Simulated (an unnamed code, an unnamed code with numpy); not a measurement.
# Carriers in AlGaN2 ([0001] superlattice of 2 + 2 bilayers, cell built by hand), part 2 of 2

Wanted: the gap, valleys, effective masses and constant-relaxation-time transport of AlGaN2 ([0001] superlattice of 2 + 2 bilayers, cell built by hand).

unnamed code; DFT r2SCAN, scalar-relativistic, plane waves, PAW; PAW set soft_1.

So far, gap on the ground-state mesh (eV): 3.27 in steps 2, 3, 4, 5 and 7.

The structure was built from a prototype and need not be the compound's stable phase.

**8. Transport from the interpolated bands**

Boltzmann transport with one relaxation time: doping only moves the chemical potential, and τ drops out of the Seebeck and Hall coefficients.

This step: DFT r2SCAN, scalar-relativistic, plane waves, PAW; PAW set soft_1 (unnamed code with numpy post-processing).

Numbers from this step:

| Property | Result |
| --- | --- |
| hole density-of-states mass at 300 K | 3.43 m_e, all valleys |
| electron density-of-states mass at 300 K | 0.264 m_e, all valleys; rough where light |
| gap used | 3.267 eV |

Rigid bands, constant relaxation time; rows that the mesh does not resolve are left out; y agrees with x. Transport, by row, the first 40 of 45 rows:

| T (K) | doping (cm^-3, + holes) | mu - E_VBM (eV) | S x (uV/K) | S z (uV/K) | sigma/tau x (1/(Ω m s)) | sigma/tau z (1/(Ω m s)) | kappa_e/tau x (W/(m K s)) | kappa_e/tau z (W/(m K s)) | S² sigma/tau x (W/(m K² s)) | S² sigma/tau z (W/(m K² s)) | R_H, B along z (cm³/C) | Lorenz number (1e-8 V²/K²) | conductivity mass (m_e) | minority/majority carriers | mean S with tau ~ 1/DOS (uV/K) |
| --- | --- | --- | --- | --- | --- | --- | --- | --- | --- | --- | --- | --- | --- | --- | --- |
| 300 | -1.00e21 | 4.245 | -7.9 | 5.6 | 5.77e19 | 2.54e19 | 4.26e14 | 1.83e14 | 3.56e9 | 7.94e8 | -0.00628 | 2.45 | 0.6 | 7.90e-73 | -1.7 |
| 300 | -3.00e20 | 3.795 | -19.1 | -16.9 | 2.37e19 | 2.24e19 | 1.67e14 | 1.58e14 | 8.67e9 | 6.43e9 | -0.0206 | 2.35 | 0.364 | 9.30e-65 | -7.7 |
| 300 | -1.00e20 | 3.541 | -37.3 | -38.4 | 9.18e18 | 8.88e18 | 6.50e13 | 6.44e13 | 1.28e10 | 1.31e10 | -0.0624 | 2.38 | 0.31 | 5.30e-60 | -22.3 |
| 300 | -3.00e18 | 3.271 | -231.7 | -234.6 | 3.21e17 | 2.92e17 | 1.83e12 | 1.70e12 | 1.72e10 | 1.61e10 | -2.08 | 1.91 | 0.271 | 5.90e-54 | -193.7 |
| 300 | -1.00e18 | 3.237 | -321.9 | -324.4 | 1.08e17 | 9.78e16 | 5.98e11 | 5.58e11 | 1.11e10 | 1.03e10 | -6.23 | 1.87 | 0.27 | 6.50e-53 | -280.7 |
| 300 | -1.00e17 | 3.176 | -518.2 | -520.4 | 1.08e16 | 9.80e15 | 5.93e10 | 5.54e10 | 2.90e9 | 2.65e9 | -62.3 | 1.85 | 0.269 | 7.20e-51 | -475.5 |
| 300 | 1.00e17 | 0.1906 | 827 | 775.1 | 2.70e15 | 8.48e13 | 1.17e10 | 4.77e8 | 1.84e9 | 51000000 | 109 | 1.45 | 1.54 | 7.20e-51 | 815.7 |
| 300 | 1.00e18 | 0.131 | 628.5 | 576.8 | 2.70e16 | 8.47e14 | 1.17e11 | 4.77e9 | 1.06e10 | 2.82e8 | 10.9 | 1.45 | 1.54 | 7.20e-53 | 617.3 |
| 300 | 3.00e18 | 0.1025 | 533.8 | 482.3 | 8.09e16 | 2.53e15 | 3.50e11 | 1.43e10 | 2.31e10 | 5.89e8 | 3.64 | 1.45 | 1.54 | 8.00e-54 | 522.7 |
| 300 | 1.00e19 | 0.0709 | 430 | 379.3 | 2.70e17 | 8.34e15 | 1.17e12 | 4.80e10 | 4.99e10 | 1.20e9 | 1.09 | 1.46 | 1.54 | 7.00e-55 | 419 |
| 300 | 3.00e19 | 0.0411 | 335.2 | 286.9 | 8.11e17 | 2.41e16 | 3.56e12 | 1.46e11 | 9.11e10 | 1.99e9 | 0.361 | 1.47 | 1.54 | 7.40e-56 | 324.5 |
| 300 | 1.00e20 | 0.0051 | 231.2 | 192.6 | 2.71e18 | 7.18e16 | 1.24e13 | 5.10e11 | 1.45e11 | 2.66e9 | 0.107 | 1.53 | 1.54 | 5.50e-57 | 221.4 |
| 300 | 3.00e20 | -0.0382 | 137.6 | 133.2 | 8.10e18 | 1.73e17 | 4.12e13 | 1.70e12 | 1.53e11 | 3.07e9 | 0.034 | 1.71 | 1.55 | 3.50e-58 | 128.5 |
| 300 | 1.00e21 | -0.1292 | 55.2 | 163.3 | 2.48e19 | 6.86e17 | 1.62e14 | 8.80e12 | 7.55e10 | 1.83e10 | 0.00857 | 2.21 | 1.68 | 3.10e-60 | 43.7 |
| 600 | -1.00e21 | 4.242 | -19.1 | 11.6 | 5.76e19 | 2.52e19 | 8.22e14 | 3.61e14 | 2.11e10 | 3.42e9 | -0.00626 | 2.38 | 0.601 | 8.60e-37 | -2.5 |
| 600 | -3.00e20 | 3.789 | -40.1 | -31.7 | 2.32e19 | 2.17e19 | 3.32e14 | 2.87e14 | 3.73e10 | 2.18e10 | -0.0209 | 2.32 | 0.372 | 1.80e-32 | -10.5 |
| 600 | -1.00e20 | 3.532 | -74.8 | -75.1 | 9.01e18 | 8.77e18 | 1.20e14 | 1.14e14 | 5.04e10 | 4.94e10 | -0.0627 | 2.21 | 0.316 | 7.90e-30 | -44.1 |
| 600 | -3.00e19 | 3.373 | -140.7 | -143.5 | 2.93e18 | 2.79e18 | 3.54e13 | 3.37e13 | 5.80e10 | 5.74e10 | -0.209 | 2.02 | 0.294 | 5.70e-28 | -99.6 |
| 600 | -1.00e19 | 3.284 | -220.8 | -224.2 | 1.01e18 | 9.45e17 | 1.15e13 | 1.09e13 | 4.91e10 | 4.75e10 | -0.626 | 1.9 | 0.286 | 9.60e-27 | -177.1 |
| 600 | -3.00e18 | 3.21 | -318.9 | -322.4 | 3.06e17 | 2.85e17 | 3.38e12 | 3.20e12 | 3.11e10 | 2.97e10 | -2.09 | 1.85 | 0.283 | 1.30e-25 | -273.7 |
| 600 | -1.00e18 | 3.149 | -411.8 | -415.4 | 1.02e17 | 9.53e16 | 1.12e12 | 1.06e12 | 1.73e10 | 1.64e10 | -6.26 | 1.84 | 0.282 | 1.30e-24 | -366 |
| 600 | -1.00e17 | 3.029 | -609.5 | -613 | 1.02e16 | 9.54e15 | 1.12e11 | 1.06e11 | 3.80e9 | 3.58e9 | -62.6 | 1.83 | 0.282 | 1.30e-22 | -563.4 |
| 600 | 1.00e17 | 0.4244 | 886.8 | 992.5 | 2.58e15 | 9.28e13 | 2.27e10 | 2.42e9 | 2.03e9 | 91400000 | 97.6 | 1.52 | 1.61 | 1.30e-22 | 871.7 |
| 600 | 1.00e18 | 0.3053 | 688.4 | 794.2 | 2.58e16 | 9.28e14 | 2.27e11 | 2.42e10 | 1.22e10 | 5.85e8 | 9.76 | 1.52 | 1.61 | 1.30e-24 | 673.3 |
| 600 | 3.00e18 | 0.2483 | 593.8 | 699.8 | 7.75e16 | 2.78e15 | 6.82e11 | 7.26e10 | 2.73e10 | 1.36e9 | 3.25 | 1.52 | 1.61 | 1.50e-25 | 578.6 |
| 600 | 1.00e19 | 0.1857 | 490 | 596.9 | 2.58e17 | 9.29e15 | 2.28e12 | 2.42e11 | 6.20e10 | 3.31e9 | 0.975 | 1.52 | 1.61 | 1.30e-26 | 474.9 |
| 600 | 3.00e19 | 0.1276 | 395.4 | 504.8 | 7.74e17 | 2.79e16 | 6.87e12 | 7.24e11 | 1.21e11 | 7.12e9 | 0.324 | 1.53 | 1.61 | 1.40e-27 | 380.2 |
| 600 | 1.00e20 | 0.061 | 291.8 | 409.6 | 2.57e18 | 9.43e16 | 2.34e13 | 2.40e12 | 2.19e11 | 1.58e10 | 0.0961 | 1.56 | 1.62 | 1.20e-28 | 276.5 |
| 600 | 3.00e20 | -0.0086 | 198.4 | 334.9 | 7.60e18 | 3.03e17 | 7.37e13 | 7.06e12 | 2.99e11 | 3.40e10 | 0.031 | 1.66 | 1.64 | 1.00e-29 | 182.3 |
| 600 | 1.00e21 | -0.1189 | 105.1 | 252.1 | 2.37e19 | 1.61e18 | 2.75e14 | 2.43e13 | 2.62e11 | 1.02e11 | 0.00819 | 1.95 | 1.72 | 3.70e-31 | 85.9 |
| 900 | -3.00e20 | 3.777 | -60.3 | -44.4 | 2.29e19 | 2.07e19 | 4.74e14 | 3.65e14 | 8.31e10 | 4.09e10 | -0.021 | 2.2 | 0.381 | 1.40e-21 | -17.7 |
| 900 | -1.00e20 | 3.516 | -107.5 | -104.9 | 8.79e18 | 8.48e18 | 1.67e14 | 1.49e14 | 1.02e11 | 9.34e10 | -0.0629 | 2.06 | 0.324 | 1.20e-19 | -65.6 |
| 900 | -3.00e19 | 3.342 | -186 | -187.1 | 2.82e18 | 2.70e18 | 4.92e13 | 4.51e13 | 9.77e10 | 9.45e10 | -0.21 | 1.91 | 0.304 | 3.90e-18 | -138.6 |
| 900 | -1.00e19 | 3.231 | -272 | -273.9 | 9.64e17 | 9.16e17 | 1.61e13 | 1.49e13 | 7.13e10 | 6.87e10 | -0.629 | 1.84 | 0.297 | 4.90e-17 | -222.6 |
| 900 | -3.00e18 | 3.128 | -372.4 | -374.6 | 2.92e17 | 2.76e17 | 4.81e12 | 4.43e12 | 4.05e10 | 3.88e10 | -2.09 | 1.82 | 0.295 | 6.10e-16 | -322.3 |
| 900 | -1.00e18 | 3.04 | -466.1 | -468.4 | 9.75e16 | 9.22e16 | 1.60e12 | 1.47e12 | 2.12e10 | 2.02e10 | -6.28 | 1.81 | 0.294 | 5.70e-15 | -415.8 |
| 900 | -1.00e17 | 2.86 | -664.1 | -666.5 | 9.76e15 | 9.23e15 | 1.60e11 | 1.47e11 | 4.31e9 | 4.10e9 | -62.8 | 1.8 | 0.294 | 5.80e-13 | -613.7 |
| 900 | 1.00e17 | 0.6749 | 927.7 | 1069 | 2.43e15 | 1.63e14 | 3.39e10 | 3.62e9 | 2.09e9 | 1.87e8 | 90 | 1.58 | 1.68 | 5.80e-13 | 905.8 |
| 900 | 1.00e18 | 0.4962 | 729.3 | 870.8 | 2.43e16 | 1.63e15 | 3.40e11 | 3.62e10 | 1.29e10 | 1.24e9 | 9 | 1.58 | 1.68 | 5.80e-15 | 707.4 |
| 900 | 3.00e18 | 0.4109 | 634.7 | 776.1 | 7.30e16 | 4.90e15 | 1.02e12 | 1.09e11 | 2.94e10 | 2.95e9 | 3 | 1.58 | 1.68 | 6.50e-16 | 612.7 |

Mean of the diagonal. Seebeck coefficient against p-type doping:

| p-type doping (cm^-3) | 300 K (μV/K) | 600 K (μV/K) | 900 K (μV/K) |
| --- | --- | --- | --- |
| 1.0e17 | 810 | 922 | 975 |
| 1.0e18 | 611 | 724 | 776 |
| 3.0e18 | 517 | 629 | 682 |
| 1.0e19 | 413 | 526 | 578 |
| 3.0e19 | 319 | 432 | 484 |
| 1.0e20 | 218 | 331 | 380 |
| 3.0e20 | 136 | 244 | 287 |
| 1.0e21 | 91.2 | 154 | 184 |

The density of states has structure finer than the step of the table below, so its rows give means over 0.25 eV, whole bins alone (the curve runs from -1.5 to 4.74 eV). Peaks (eV: height): -1.380: 9.65.

The density of states by energy, zero at the valence-band maximum; means over each step:

```
energy (eV)  density of states (states/eV/cell)
      -1.25                                6.62
      -1.00                                4.31
      -0.75                                2.92
      -0.50                                1.87
      -0.25                                1.01
       0.00                               0.329
       0.25                                   0
       0.50                                   0
       0.75                                   0
       1.00                                   0
       1.25                                   0
       1.50                                   0
       1.75                                   0
       2.00                                   0
       2.25                                   0
       2.50                                   0
       2.75                                   0
       3.00                                   0
       3.25                             0.00827
       3.50                              0.0450
       3.75                              0.0820
       4.00                               0.133
       4.25                               0.174
       4.50                               0.212
```

Settings: bands on 18×18×4 points, 797 star functions (5 a point), sums on 90×90×24; no shift of the gap.

The thermal density-of-states mass of electrons, 0.26 mₑ, agrees with 0.25 mₑ from the curvature and the valley count.

**9. Summary of results**

| Quantity | Value |
| --- | --- |
| gap | 3.267 eV, direct |
| valence-band maximum | Γ |
| conduction-band minimum | Γ |
| electron masses (mₑ) | 0.251, 0.251, 0.253 |
| hole masses along [100], from the top branch down (mₑ) | 1.75, 0.245 |
| hole masses along [001], from the top branch down (mₑ) | 9.57, 9.57 |
| Seebeck coefficient at 300 K, p-type 1e19 cm⁻³ (x, y, z) | 430, 430, 379 µV/K |

In words: AlGaN2 ([0001] superlattice of 2 + 2 bilayers, cell built by hand) has a direct gap of 3.27 eV at this level, from Γ to Γ, with conductivity masses of 0.25 mₑ (from the curvature) for electrons and 1.5 mₑ (thermal average) for holes. The conduction valley is nearly isotropic. The valence top is 2-fold degenerate, so holes have several branches whose masses depend on direction. At 1e20 cm⁻³ and 300 K the power factor over τ is larger for holes, by a factor of 7.6; equal relaxation times are assumed, which favours heavy bands. Between 1e17 and 1e18 cm⁻³ the Seebeck coefficient of holes falls by 198 µV/K, the (k/e) ln 10 = 198 µV/K a decade of a non-degenerate gas. At 300 K and 1e18 cm⁻³ the holes give a Lorenz number of 1.45e-8 V²/K², against 1.86e-8 for one parabolic band: bands that are flat along one direction or narrow against kT pull it down (1.49e-8 in two dimensions). Semilocal functionals usually give gaps that are too small, and light masses that are too light along with them. Spin–orbit coupling is left out, which can shift and split bands of the heavier elements. The PAW files were made for PBE, whichever functional acts on the valence electrons. The cell was built by hand with ideal stacking and relaxed free-standing, without a substrate.

Measured cost of this study's runs, whether or not they are used above (unnamed code, r2SCAN, AlGaN2, 8 atoms, cutoff 600 eV), all on 4 threads of Arm Neoverse V1, shared host:

| run | k-mesh | dense mesh | runs | wall time |
| --- | --- | --- | --- | --- |
| SCF | 6×6×2 | – | 1 | 5.4 s |
| cell relaxation | 9×9×2 | – | 3 | 21 to 41 s each |
| SCF, dense-mesh levels and bands, from a saved state | 9×9×2 | 18×18×4 | 1 | 34 s |
| SCF and states at listed k-points, from a saved state | 9×9×2 | – | 1 | 23 s |

Each time is that of one step. Some steps read the files of earlier runs, which need not all be listed here.

[Launcher and loader lines and one remark on files are left out of these logs.]

[Logs are printed without paths, hosts, clocks, repeated set-up lines and the standing remarks that a program may print on its own settings, such as how far it seeks lower states.]

[Hosts, paths, dates, database ids (printed as entryN), source tags and the programs' standing remarks are cut or masked in the printed files.]
